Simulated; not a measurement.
# H-type MoSSe bilayer (3R stacking) in a perpendicular field, part 2 of 2

What dipole does a perpendicular field induce in the H-type MoSSe bilayer (3R stacking), and does the gap follow? A positive field points along +c.

Plane-wave DFT, PBE-D3(BJ), built-in PAW.

So far, gap along the path (eV): step 3 (single point, field 0, start network) 0.876; step 9 (field -0.2 V/Å) 0.973; step 10 (field 0.3 V/Å) 0.709; step 11 (field -0.3 V/Å) 1.02; step 12 (field 0.4 V/Å) 0.650.

## 13. Atoms held, field -0.4 V/Å

File input.yaml:

```yaml
crystal:
  lattice:
    - [3.2164178634, 0.0, 0.0]
    - [-1.6082089317, 2.7854995789, 0.0]
    - [0.0, 0.0, 27.401825012]
  atoms:
    - { symbol: Se, position: [0.3333333333, 0.6666666667, 0.3284452768] }
    - { symbol: Mo, position: [0.0, 0.0, 0.3908329215] }
    - { symbol: S, position: [0.3333333333, 0.6666666667, 0.446673309] }
    - { symbol: Se, position: [0.6666666667, 0.3333333333, 0.5533066759] }
    - { symbol: Mo, position: [0.3333333333, 0.6666666667, 0.6156148017] }
    - { symbol: S, position: [0.6666666667, 0.3333333333, 0.6715547232] }
kpoints:
  mp_grid: { grid: [18, 18, 1] }
  band_path:
    path: [[0, 0, 0], [0.5, 0, 0], [0.33333333, 0.33333333, 0], [0, 0, 0]]
    npoints: 16
hamiltonian:
  xc: pbe
  dispersion: d3bj
scf:
  occupations: { method: fermi_dirac, width: 0.02585 }
  convergence: { dr2_threshold: 1.0e-10 }
efield:
  axis: 3
  dipole_correction: true
  ramp_position: 0.9179
  ramp_width: 0.1587
  amplitude: -0.4
output:
  write_potential: true
  write_density: true
  volumetric_format: npy
```

On the command line:

```
$ dft run input.yaml --threads 4 --pin off --max-ram 8192MiB --backend cpu --events-out ev --progress --plain --runs-dir out
```

Wall time 22 s (4 threads of Arm Neoverse V1, shared host); peak memory 0.81 GiB.

The dipole is -0.279 e·Å, -0.214 e·Å from its value without field, and the gap 1.043 eV.

## 14. Response, atoms held

This step: plane-wave DFT, PBE-D3(BJ), built-in PAW; response to a field along the normal, atoms held.

The dipoles give the slope, and the difference of two potentials shows where the field is screened.

This step gave:

```yaml
equivalent_conductor_thickness_p_eps_0ae: 10.79 Å
distance_between_the_outer_atoms: 9.402 Å
```

The dipole of the cell by applied field:

```
applied field (V/Å)  dipole of the cell (e·Å)
             -0.400                    -0.279
             -0.300                    -0.225
             -0.200                    -0.172
             -0.100                    -0.119
             -0.050                   -0.0919
              0.000                   -0.0652
              0.050                   -0.0385
              0.100                   -0.0118
              0.200                    0.0417
              0.300                    0.0953
              0.400                     0.149
```

Local field over the applied field, running mean. From the potentials at -0.05 and 0.05 V/Å; running mean over 2.8 Å. Local field over applied field against z:

```
z (Å)  local field over applied field
    5                           0.994
    6                           0.952
    7                           0.763
    8                           0.447
    9                           0.157
   10                          0.0436
   11                          0.0399
   12                           0.103
   13                           0.201
   14                           0.212
   15                           0.126
   16                          0.0470
   17                          0.0382
   18                           0.117
   19                           0.366
   20                           0.688
   21                           0.925
   22                           0.990
   23                           0.999
```

Electrons, planar mean, per unit field. Induced electron density against z:

```
z (Å)  induced electron density (e/Å³ per V/Å)
  4.5                                   7.2e-6
  5.0                                   2.2e-5
  5.5                                   6.7e-5
  6.0                                   1.9e-4
  6.5                                   5.2e-4
  7.0                                  0.00128
  7.5                                  0.00270
  8.0                                  0.00355
  8.5                                  0.00153
  9.0                                   8.4e-4
  9.5                                   4.6e-4
 10.0                                  -7.3e-4
 10.5                                   5.2e-5
 11.0                                   2.4e-4
 11.5                                   5.4e-5
 12.0                                  -6.9e-4
 12.5                                  -8.0e-4
 13.0                                 -0.00177
 13.5                                  -5.3e-4
 14.0                                  0.00143
 14.5                                  0.00137
 15.0                                   7.4e-4
 15.5                                   5.1e-4
 16.0                                  -4.1e-4
 16.5                                  -2.9e-4
 17.0                                   2.3e-4
 17.5                                   2.9e-4
 18.0                                  -6.7e-4
 18.5                                  -8.7e-4
 19.0                                 -0.00261
 19.5                                 -0.00347
 20.0                                 -0.00197
 20.5                                  -8.2e-4
 21.0                                  -3.0e-4
 21.5                                  -1.1e-4
 22.0                                  -3.5e-5
 22.5                                  -1.2e-5
 23.0                                  -3.6e-6
```

The smaller of the gaps on the path and on the k-mesh, counted as 0 under 0.03 eV. Gap against applied field:

```
applied field (V/Å)  gap (eV)
             -0.400      1.04
             -0.300      1.02
             -0.200     0.973
             -0.100     0.926
             -0.050     0.901
              0.000     0.876
              0.050     0.850
              0.100     0.823
              0.200     0.767
              0.300     0.709
              0.400     0.650
```

By hand: between -0.05 and 0.05 V/Å the dipole changes by 0.05344 e·Å, a slope of 0.5344 e·Å²/V. A perfect conductor of thickness t has p = ε₀AEt, so t = 180.95 × 0.5344 / 8.959 = 10.79 Å (e/ε₀ = 180.95 V·Å, A in Å²).

The induced dipole is that of a conductor 10.79 Å thick.

## 15. What came out

```yaml
gap_without_field: 0.876 eV
ionisation_energy_upper_face: 5.77 eV
electron_affinity_upper_face: 4.89 eV
step_between_the_vacuum_levels: 1.32 eV
equivalent_conductor_thickness_atoms_held: 10.8 Å
```

In words: The induced dipole equals that of a perfect conductor 10.79 Å thick, while the outer atoms lie 9.40 Å apart; an out-of-plane ε follows only once a thickness t is chosen, by 1 − 1/ε = 10.79 Å / t. The two faces differ: the vacuum level above lies 1.32 eV higher than the one below. The gap goes from 0.88 eV to 1.04 eV at -0.4 V/Å. With the field reversed the gap is 0.65 eV at 0.4 V/Å. Semilocal functionals give gaps that are too small, and excitons are not included. Spin-orbit coupling is left out, which matters for the bands of elements this heavy.

[Logs are printed without paths, hosts, clocks, repeated set-up lines and the standing remarks that a program may print on its own settings, such as how far it seeks lower states.]

[Hosts, paths, dates, database ids (printed as entryN), source tags and the programs' standing remarks are cut or masked in the printed files.]

[Maps of the electrostatic potential energy from the program leave out the sawtooth potential of an applied field or a dipole correction, so their vacuum need not be flat; planar profiles and work functions include it.]
